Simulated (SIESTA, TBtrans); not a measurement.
# Transport through 2 layers of CaO(001) between Nb(100) leads (relaxed at zero bias, lead layers held), first of a series, part 2 of 3

Aim: the trend of the conductance over a series that starts from 2 layers of CaO(001) between Nb(100) leads (relaxed at zero bias, lead layers held). The current runs along the third cell vector; the first and last atoms are layers of the leads.

SIESTA 5.4.2 and TBtrans 5.4.2; PBE, numerical atomic orbitals (DZP), PseudoDojo norm-conserving files converted to PSML; Green functions with half-infinite leads (the session's first sound run).

So far. Step 2 (Relaxing the channel): The path lists 6 of the run's 7 geometries; the energy of the last one is missing from the table. From the first geometry to the last the energy changes by -0.537 eV. Step 3 (Bulk run of the lead): SIESTA lists orbital radii in bohr. The longest on the lead's atoms, 7.97 bohr, is 4.22 Å, so two such orbitals overlap up to 8.43 Å; the nearest atoms of layers two apart are 8.63 Å apart.

## (4) Self-consistent junction, 0 V, 16 atoms, case layers 2

This step: PBE, numerical atomic orbitals (DZP), PseudoDojo norm-conserving files converted to PSML; periodic run of the junction (SIESTA 5.4.2).

System of this step: 2 layers of CaO(001) between Nb(100) leads as built, then relaxed. The cell holds 16 atoms: 12 Nb, 2 O and 2 Ca. Its edges and angles: a = 3.320 Å, b = 3.320 Å, c = 25.100 Å, α = 90.0°, β = 90.0°, γ = 90.0°. Regions: left electrode layer, 4 atoms (4 Nb); scattering region, 8 atoms (4 Nb, 2 O and 2 Ca); right electrode layer, 4 atoms (4 Nb). The structure's axis is c.

The junction runs as a periodic cell, and its Hamiltonian is saved for the transmission.

DEV.fdf

```
SystemLabel DEV
NumberOfAtoms 16
NumberOfSpecies 3
%block ChemicalSpeciesLabel
  1 41 Nb
  2 8 O
  3 20 Ca
%endblock ChemicalSpeciesLabel
LatticeConstant 1.0 Ang
%block LatticeVectors
  3.320000 0.000000 0.000000
  0.000000 3.320000 0.000000
  0.000000 0.000000 25.100000
%endblock LatticeVectors
AtomicCoordinatesFormat Ang
%block AtomicCoordinatesAndAtomicSpecies
  0.000000 0.000000 0.830000 1
  1.660000 1.660000 2.490000 1
  0.000000 0.000000 4.150000 1
  1.660000 1.660000 5.810000 1
  0.000000 -0.000000 7.487161 1
  1.660000 1.660000 8.935417 1
  1.660000 1.660000 11.304800 2
  0.000000 -0.000000 11.248980 3
  -0.000000 -0.000000 13.795134 2
  1.660000 1.660000 13.851073 3
  0.000000 -0.000000 16.164562 1
  1.660000 1.660000 17.612859 1
  0.000000 0.000000 19.290000 1
  1.660000 1.660000 20.950000 1
  0.000000 0.000000 22.610000 1
  1.660000 1.660000 24.270000 1
%endblock AtomicCoordinatesAndAtomicSpecies
XC.Functional GGA
XC.Authors PBE
PAO.BasisSize DZP
PAO.EnergyShift 0.01 Ry
PAO.SplitNorm 0.15
Mesh.Cutoff 300 Ry
ElectronicTemperature 300 K
Spin non-polarized
MaxSCFIterations 200
SCF.MustConverge true
SCF.DM.Tolerance 0.0001
SCF.H.Tolerance 0.001 eV
SCF.Mixer.Method Pulay
SCF.Mixer.Weight 0.05
SCF.Mixer.History 10
WriteMullikenPop 1
%block kgrid.MonkhorstPack
  8 0 0 0.0
  0 8 0 0.0
  0 0 2 0.0
%endblock kgrid.MonkhorstPack
%block TS.Elecs
  Left
  Right
%endblock TS.Elecs
%block TS.Elec.Left
  HS ELEC.TSHS
  DM-init bulk
  chemical-potential Left
  semi-inf-direction -A3
  electrode-position 1
  bulk true
  Eta 0.0001 eV
  Out-of-core true
  tbt.Out-of-core false
%endblock TS.Elec.Left
%block TS.Elec.Right
  HS ELEC.TSHS
  DM-init bulk
  chemical-potential Right
  semi-inf-direction +A3
  electrode-position end -1
  bulk true
  Eta 0.0001 eV
  Out-of-core true
  tbt.Out-of-core false
%endblock TS.Elec.Right
%block TS.ChemPots
  Left
  Right
%endblock TS.ChemPots
%block TS.ChemPot.Left
  mu V/2
  contour.eq
    begin
      C-Left
      T-Left
    end
%endblock TS.ChemPot.Left
%block TS.Contour.C-Left
  part circle
  from -80.0 eV + V/2 to -10 kT + V/2
  points 40
  method g-legendre
%endblock TS.Contour.C-Left
%block TS.Contour.T-Left
  part tail
  from prev to inf
  points 10
  method g-fermi
%endblock TS.Contour.T-Left
%block TS.ChemPot.Right
  mu -V/2
  contour.eq
    begin
      C-Right
      T-Right
    end
%endblock TS.ChemPot.Right
%block TS.Contour.C-Right
  part circle
  from -80.0 eV - V/2 to -10 kT - V/2
  points 40
  method g-legendre
%endblock TS.Contour.C-Right
%block TS.Contour.T-Right
  part tail
  from prev to inf
  points 10
  method g-fermi
%endblock TS.Contour.T-Right
TS.Elecs.Neglect.Principal true
TS.Contours.Eq.Pole 2.5 eV
%block TS.Contours.nEq
  neq
%endblock TS.Contours.nEq
%block TS.Contour.nEq.neq
  part line
  from -|V|/2 - 5 kT to |V|/2 + 5 kT
  delta 0.02 eV
  method mid-rule
%endblock TS.Contour.nEq.neq
Diag.ParallelOverK true
SaveElectrostaticPotential true
DM.UseSaveDM true
SolutionMethod diagon
TS.HS.Save true
```

Run with:

```bash
OMP_NUM_THREADS=1 mpirun -n 4 siesta DEV.fdf > s0.scf0.out
```

The log of the run:

```text
[set-up: chosen lines alone; mixer, timer, moment and ruler lines and repeats of a warning are left out throughout]
                           *  WELCOME TO SIESTA  *
reinit: Reading from file DEV.fdf
reinit: System Label: DEV
Semicore shell(s) with  8 electrons included in the valence for Nb
Semicore shell(s) with  8 electrons included in the valence for Ca
# WARNING: This information might be incomplete!
siesta: System type = bulk
initatomlists: Number of atoms, orbitals, and projectors:     16   272   278
redata: Spin configuration                          = none
redata: Mesh Cutoff                                 =   300.0000 Ry
redata: Max. number of SCF Iter                     =      200
Total number of electrons:   188.000000
siesta: k-grid: Number of k-points = 77
Attempting to read DM from file... Failed...
InitMesh: MESH = 36 x 36 x 270 = 349920
InitMesh: Mesh cutoff (required, used) =   300.000   319.803 Ry
[...]
iscf     Eharris(eV)        E_KS(eV)     FreeEng(eV)     dDmax    Ef(eV) dHmax(eV)
   scf:    1   -23216.969532   -23314.468719   -23314.490583  1.390201 -3.068485 17.335875
   scf:    2   -23073.687348   -23246.419207   -23246.453272  0.415219 -3.072930 64.605828
   scf:    3   -23340.558889   -23320.460132   -23320.483872  0.354933 -3.146482 18.448735
   scf:    4   -23277.962216   -23307.508484   -23307.548157  0.179381 -3.536328 32.361442
   scf:    5   -23322.084323   -23315.123245   -23315.160170  0.064982 -3.629591 28.665870
   scf:    6   -23333.276589   -23325.745810   -23325.777758  0.101111 -3.694939 20.096811
   scf:    7   -23330.584541   -23334.267010   -23334.293264  0.174653 -3.860578  6.492270
   scf:    8   -23327.888678   -23332.192711   -23332.227392  0.121560 -4.076771 13.524718
   scf:    9   -23331.126112   -23331.786611   -23331.823630  0.059657 -4.112284 12.887307
   scf:   10   -23337.475409   -23335.063390   -23335.104028  0.029713 -4.111239  7.433371
   scf:   11   -23337.043670   -23336.703073   -23336.748704  0.045281 -4.106556  1.073054
   scf:   12   -23336.411030   -23336.649526   -23336.696183  0.020568 -4.097874  1.961333
   scf:   13   -23336.750337   -23336.709623   -23336.756024  0.006480 -4.104352  1.061028
   scf:   14   -23336.323702   -23336.557971   -23336.605075  0.010483 -4.118171  2.596679
   scf:   15   -23336.690763   -23336.628900   -23336.675778  0.004101 -4.120057  1.996682
   scf:   16   -23336.727707   -23336.733561   -23336.779539  0.014512 -4.126960  0.160879
   scf:   17   -23336.732344   -23336.733420   -23336.779451  0.001775 -4.127170  0.130793
   scf:   18   -23336.733786   -23336.733741   -23336.779755  0.000995 -4.127647  0.060276
   scf:   19   -23336.734052   -23336.733931   -23336.779916  0.003024 -4.131276  0.031980
   scf:   20   -23336.734046   -23336.733991   -23336.779958  0.000435 -4.131606  0.019299
   scf:   21   -23336.734122   -23336.734060   -23336.779995  0.000385 -4.131705  0.010765
   scf:   22   -23336.734190   -23336.734128   -23336.780018  0.000447 -4.131401  0.003366
   scf:   23   -23336.734132   -23336.734131   -23336.780020  0.000060 -4.131415  0.004715
   scf:   24   -23336.734152   -23336.734142   -23336.780022  0.000146 -4.131712  0.001585
   scf:   25   -23336.734150   -23336.734146   -23336.780022  0.000123 -4.132007  0.001523
   scf:   26   -23336.734148   -23336.734147   -23336.780023  0.000053 -4.132152  0.001483
   scf:   27   -23336.734148   -23336.734147   -23336.780023  0.000096 -4.132301  0.000844
SCF Convergence by DM+H criterion
max |DM_out - DM_in|         :     0.0000959930
max |H_out - H_in|      (eV) :     0.0008436620
SCF cycle converged after 27 iterations
[...]
siesta: E_KS(eV) =           -23336.7341
[...]
Max    0.399647    constrained
[...]
siesta: Final energy (eV):
siesta:  Band Struct. =   -4979.332038
siesta:       Kinetic =    7236.582465
siesta:       Hartree =    3966.084563
siesta:         Edftu =       0.000000
siesta:       Eso     =       0.000000
siesta:    Ext. field =       0.000000
siesta:         Exch. =   -4549.940949
siesta:         Corr. =    -339.473544
siesta:     Bulk bias =       0.000000
siesta:   Exch.-corr. =   -4889.414493
siesta:  Ion-electron =  -16291.858828
siesta:       Ion-ion =  -13358.127855
siesta:       Ekinion =       0.000000
siesta: D3 dispersion =       0.000000
siesta:         Total =  -23336.734147
siesta:         Fermi =      -4.132301
siesta: Atomic forces (eV/Ang):
siesta:      1   -0.000000   -0.000000    0.073285
siesta:      2   -0.000000   -0.000000    0.251010
siesta:      3   -0.000000   -0.000000   -0.399621
siesta:      4   -0.000000   -0.000000   -0.027954
siesta:      5   -0.000000   -0.000000    0.086231
siesta:      6    0.000000    0.000000   -0.216007
siesta:      7   -0.000000   -0.000000   -0.003647
siesta:      8    0.000000    0.000000    0.078617
siesta:      9   -0.000000   -0.000000    0.005152
siesta:     10   -0.000000   -0.000000   -0.079024
siesta:     11    0.000000    0.000000    0.216573
siesta:     12   -0.000000    0.000000   -0.086522
siesta:     13    0.000000    0.000000    0.027927
siesta:     14   -0.000000   -0.000000    0.399647
siesta:     15   -0.000000    0.000000   -0.251028
siesta:     16    0.000000   -0.000000   -0.073332
siesta: ----------------------------------------
siesta:    Tot   -0.000000   -0.000000    0.001309
[...]
WARNING: BASIS_ENTHALPY and BASIS_HARRIS_ENTHALPY files are deprecated. They will be removed in future releases.
[...]
Mulliken Atomic Populations:
Atom #   charge [q] valence [e]  Species
     1     0.002732   12.997268  Nb
     2     0.004707   12.995293  Nb
     3    -0.008882   13.008882  Nb
     4    -0.000334   13.000334  Nb
     5    -0.026597   13.026597  Nb
     6    -0.134048   13.134048  Nb
     7    -0.899638    6.899638  O
     8     1.062080    8.937920  Ca
     9    -0.899652    6.899652  O
    10     1.062096    8.937904  Ca
    11    -0.134105   13.134105  Nb
    12    -0.026589   13.026589  Nb
    13    -0.000331   13.000331  Nb
    14    -0.008882   13.008882  Nb
    15     0.004709   12.995291  Nb
    16     0.002732   12.997268  Nb
--------------------
 Total     0.000000
[...]
Job completed
Job completed
```

Wall time 87 s (4 MPI ranks of Arm Neoverse V1, shared host); peak memory 1.1 GiB.

Numbers from this step:

- free energy: -23336.7800 eV
- Fermi energy: -4.132 eV
- orbitals: 272
- lead step: -0.03232 eV

This run is periodic; the leads' self-energies come in only at the next step. Counted from each run's Fermi level, the end layer's on-site energies lie 0.032 eV from those of the bulk electrode, a small step on average.

## (5) T(E) at 0 V, 16 atoms, case layers 2

This step: PBE, numerical atomic orbitals (DZP), PseudoDojo norm-conserving files converted to PSML; Hamiltonian of the periodic cell between leads' self-energies (TBtrans 5.4.2).

With the Hamiltonian fixed, the transmission follows on an energy grid along the real axis; no further self-consistency is needed.

TBT.fdf

```
TS.Voltage 0 eV
TBT.HS DEV.TSHS
%block TBT.k
  16 0 0 0.0
  0 16 0 0.0
  0 0 1 0.0
%endblock TBT.k
%block TBT.Contour.line
  from -1.02 eV to 1.02 eV
  delta 0.04 eV
  method mid-rule
%endblock TBT.Contour.line
TBT.T.Bulk true
TBT.DOS.Gf true
TBT.T.Eig 0
TBT.Elecs.Eta 0.0001 eV
%include DEV.fdf
```

Run with:

```bash
OMP_NUM_THREADS=1 mpirun -n 4 tbtrans TBT.fdf > s0.tbt0.out
```

The log of the run:

```text
[set-up: chosen lines alone; mixer, timer, moment and ruler lines and repeats of a warning are left out throughout]
                           *  WELCOME TO TBtrans  *
reinit: Reading from file TBT.fdf
reinit: System Label: DEV
tbt: Number of transport k-points = 130
tbt: Electronic temperature (reference)             =  300.0000 K
tbt: No applied bias
tbt:           >> Electrodes <<
tbt: >> Left
tbt:   Chemical shift                               =    0.000000 eV
tbt:   Electronic temperature                       =  300.000000 K
tbt:   Electrode self-energy imaginary Eta          =  0.1000E-03 eV
tbt: >> Right
tbt:   Chemical shift                               =    0.000000 eV
tbt:   Electronic temperature                       =  300.000000 K
tbt:   Electrode self-energy imaginary Eta          =  0.1000E-03 eV
ts:              >> TBtrans contour <<
 Left principal cell is perfect!
 Right principal cell is perfect!
Region (8): [A]-device
  [ 5 -- 12 ]
  [ 1 -- 4 ]
  [ 13 -- 16 ]
  [ 8 -- 12 ]
Region (2): [TRI] device region
tbt: [memory] sum of electrode and sparse: 8.011 MB
tbt: Estimated file size of DEV.TBT.nc: 6.964 MB
[...]
Currents (ensure entire Fermi function window):
Left -> Right, V [V] / I [A]:  0.00000     V /  0.00000     A
Left -> Right, V [V] / P [W]:  0.00000     V /  0.00000     W
```

Run time: 92 s. Hardware: 4 MPI ranks; peak memory 0.19 GiB.

This step gave:

```yaml
transmission_at_the_fermi_level: 0.008081
open_channels_of_the_lead: 2.680
conductance: 0.01513 G₀
conductance_per_area: 1.06e13 S/m²
```

One spin. Transmission against energy, zero at the Fermi level:

```csv
energy (eV),transmission
-1.000,0.0110
-0.920,0.00702
-0.880,0.0165
-0.800,0.00587
-0.720,0.00573
-0.640,0.00815
-0.600,0.00670
-0.520,0.0106
-0.440,0.00658
-0.360,0.0106
-0.320,0.00681
-0.240,0.00840
-0.160,0.0109
-0.120,0.0116
-0.040,0.00793
0.000,0.00808
0.040,0.0374
0.120,0.0282
0.160,0.0422
0.240,0.0615
0.280,0.106
0.320,0.0953
0.360,0.103
0.440,0.0510
0.520,0.0114
0.600,0.00913
0.640,0.0125
0.720,0.00760
0.800,0.00664
0.880,0.00892
0.920,0.0168
1.000,0.0417
```

At the mean Fermi level; k in fractions of b1, b2. Transmission by k, the first 40 of 130 rows:

```csv
k1,k2,weight,t
-0.4375,0,0.007812,0.001063
-0.375,0,0.007812,0.00339
-0.3125,0,0.007812,0.006093
-0.25,0,0.007812,0.01056
-0.1875,0,0.007812,0.005674
-0.125,0,0.007812,0.0168
-0.0625,0,0.007812,6.52e-5
0,0,0.003906,9.52e-9
0.5,0,0.003906,0.00102
-0.4375,0.0625,0.007812,0.002977
-0.375,0.0625,0.007812,0.0039
-0.3125,0.0625,0.007812,0.009405
-0.25,0.0625,0.007812,0.001062
-0.1875,0.0625,0.007812,5.57e-4
-0.125,0.0625,0.007812,0.003604
-0.0625,0.0625,0.007812,2.23e-5
0,0.0625,0.007812,6.52e-5
0.0625,0.0625,0.007812,2.23e-5
0.125,0.0625,0.007812,0.003604
0.1875,0.0625,0.007812,5.57e-4
0.25,0.0625,0.007812,0.001062
0.3125,0.0625,0.007812,0.009405
0.375,0.0625,0.007812,0.0039
0.4375,0.0625,0.007812,0.002977
0.5,0.0625,0.007812,0.002688
-0.4375,0.125,0.007812,0.006804
-0.375,0.125,0.007812,0.0161
-0.3125,0.125,0.007812,0.009826
-0.25,0.125,0.007812,2.81e-4
-0.1875,0.125,0.007812,0.001088
-0.125,0.125,0.007812,0.002126
-0.0625,0.125,0.007812,0.003604
0,0.125,0.007812,0.0168
0.0625,0.125,0.007812,0.003604
0.125,0.125,0.007812,0.002126
0.1875,0.125,0.007812,0.001088
0.25,0.125,0.007812,2.81e-4
0.3125,0.125,0.007812,0.009826
0.375,0.125,0.007812,0.0161
0.4375,0.125,0.007812,0.006804
```

Mulliken DOS an atom, one spin over height of the atomic layer and energy from the Fermi level.

Ten even steps from '0' (0.01 states/eV) to '9' (3.56 states/eV), each cell a mean:
```
010010
010010
010010
010010
010010
010010
140041
130031
240099
120032
120021
110011
110011
110011
110011
110011
110011
110011
110011
110011
110011
110011
```
Columns: height of the atomic layer (Å) from 7.49 to 17.6 (not evenly spaced); rows upwards: energy from the Fermi level (eV) from -1 to 1.

One spin. Table of open channels of the lead by energy, zero at the Fermi level:

```csv
energy (eV),open channels of the lead
-1.000,1.92
-0.960,1.85
-0.880,1.89
-0.840,1.98
-0.800,1.89
-0.720,1.92
-0.680,1.88
-0.640,1.95
-0.560,2.01
-0.520,2.08
-0.440,2.35
-0.400,2.67
-0.360,2.73
-0.280,3.13
-0.240,3.35
-0.200,3.21
-0.120,3.00
-0.080,3.01
-0.040,2.98
0.000,2.68
0.040,2.67
0.080,2.51
0.120,2.45
0.200,2.26
0.240,2.09
0.280,2.04
0.360,1.74
0.400,1.73
0.440,1.69
0.520,1.60
0.560,1.44
0.640,1.35
0.680,1.40
0.720,1.37
0.800,1.37
0.840,1.37
0.880,1.35
0.960,1.38
1.000,1.34
```

One spin; device region. The density of states, device by energy, zero at the Fermi level; read off at these points:

```csv
energy (eV),"density of states, device (states/eV)"
-1.000,2.06
-0.920,1.99
-0.880,2.70
-0.800,1.75
-0.720,1.74
-0.640,2.17
-0.600,2.18
-0.520,2.23
-0.440,2.07
-0.360,2.69
-0.320,2.12
-0.240,2.51
-0.160,2.47
-0.120,2.41
-0.040,2.13
0.000,2.07
0.040,3.09
0.120,2.69
0.160,2.85
0.200,19.6
0.240,3.45
0.320,3.77
0.360,3.47
0.440,5.39
0.520,1.94
0.600,1.48
0.640,1.57
0.720,1.30
0.800,1.11
0.880,1.03
0.920,1.19
1.000,1.13
```

The conductance is 0.0151 G0. That is a thermal mean; T at the Fermi level itself gives 0.00808 G0, and T(E) is not smooth near it. By hand: With G0 = 2e²/h = 77.48 µS, G = 0.0151 × 77.48 µS = 1.17 µS, a resistance of 853 kΩ a cell. Per area that is a resistance of 0.0940 Ω µm². The largest transmission lies at k = (0.50, 0.50), 0.033.

## (6) The junction at zero bias, 19 atoms, case layers 3

This step: PBE, numerical atomic orbitals (DZP), PseudoDojo norm-conserving files converted to PSML; periodic run of the junction (SIESTA 5.4.2).

System of this step: 3 layers of CaO(001) between Nb(100) leads as built, then relaxed. The cell holds 19 atoms: 13 Nb, 3 O and 3 Ca. Its edges and angles: a = 3.320 Å, b = 3.320 Å, c = 29.200 Å, α = 90.0°, β = 90.0°, γ = 90.0°. Regions: left electrode layer, 4 atoms (4 Nb); scattering region, 11 atoms (5 Nb, 3 O and 3 Ca); right electrode layer, 4 atoms (4 Nb). The structure's axis is c.

Changed here: layers 3.

Edit DEV.fdf of step 4 so:

```diff
@@ -1,3 +1,3 @@
 SystemLabel DEV
-NumberOfAtoms 16
+NumberOfAtoms 19
 NumberOfSpecies 3
@@ -12,3 +12,3 @@
   0.000000 3.320000 0.000000
-  0.000000 0.000000 25.100000
+  0.000000 0.000000 29.200000
 %endblock LatticeVectors
@@ -20,14 +20,17 @@
   1.660000 1.660000 5.810000 1
-  0.000000 -0.000000 7.487161 1
-  1.660000 1.660000 8.935417 1
-  1.660000 1.660000 11.304800 2
-  0.000000 -0.000000 11.248980 3
-  -0.000000 -0.000000 13.795134 2
-  1.660000 1.660000 13.851073 3
-  0.000000 -0.000000 16.164562 1
-  1.660000 1.660000 17.612859 1
-  0.000000 0.000000 19.290000 1
-  1.660000 1.660000 20.950000 1
-  0.000000 0.000000 22.610000 1
-  1.660000 1.660000 24.270000 1
+  0.000000 -0.000000 7.477153 1
+  1.660000 1.660000 8.925277 1
+  1.660000 1.660000 11.277277 2
+  -0.000000 -0.000000 11.222526 3
+  -0.000000 -0.000000 13.767107 2
+  1.660000 1.660000 13.767950 3
+  1.660000 1.660000 16.257579 2
+  0.000000 0.000000 16.311708 3
+  1.660000 1.660000 18.604060 1
+  -0.000000 0.000000 20.051267 1
+  1.660000 1.660000 21.729425 1
+  0.000000 0.000000 23.390000 1
+  1.660000 1.660000 25.050000 1
+  0.000000 0.000000 26.710000 1
+  1.660000 1.660000 28.370000 1
 %endblock AtomicCoordinatesAndAtomicSpecies
```

Run with:

```bash
OMP_NUM_THREADS=1 mpirun -n 4 siesta DEV.fdf > s1.scf0.out
```

The log of the run:

```text
[...]
initatomlists: Number of atoms, orbitals, and projectors:     19   313   327
siesta: k-grid: Number of k-points = 77
Attempting to read DM from file... Failed...
InitMesh: MESH = 36 x 36 x 320 = 414720
[...]
iscf     Eharris(eV)        E_KS(eV)     FreeEng(eV)     dDmax    Ef(eV) dHmax(eV)
[...]
scf:   26   -26535.323011   -26535.323007   -26535.365336  0.000095 -4.157680  0.004746
   scf:   27   -26535.323010   -26535.323009   -26535.365336  0.000050 -4.157708  0.002052
   scf:   28   -26535.323013   -26535.323011   -26535.365337  0.000092 -4.157898  0.001542
   scf:   29   -26535.323015   -26535.323013   -26535.365337  0.000080 -4.158034  0.000806
[...]
SCF Convergence by DM+H criterion
max |DM_out - DM_in|         :     0.0000797185
max |H_out - H_in|      (eV) :     0.0008057007
SCF cycle converged after 29 iterations
siesta:         Total =  -26535.323013
siesta:         Fermi =      -4.158034
Job completed
```

Wall time 2 min (4 MPI ranks); peak memory 1.2 GiB.

Numbers from this step:

```
free energy  : -26535.3653 eV
Fermi energy : -4.158 eV
orbitals     : 313
lead step    : -0.02785 eV
```

Counted from each run's Fermi level, the end layer's on-site energies lie 0.028 eV from those of the bulk electrode, a small step on average. The largest force on an atom between the electrode layers is 0.35 eV/Å.

(Part 2 of 3 ends here.)

[Logs are printed without paths, hosts, clocks, repeated set-up lines and the standing remarks that a program may print on its own settings, such as how far it seeks lower states.]

[Hosts, paths, dates, database ids (printed as entryN), source tags and the programs' standing remarks are cut or masked in the printed files.]

[The hand estimate by Mott's formula is printed only where it lies within 25 % of the full integral.]
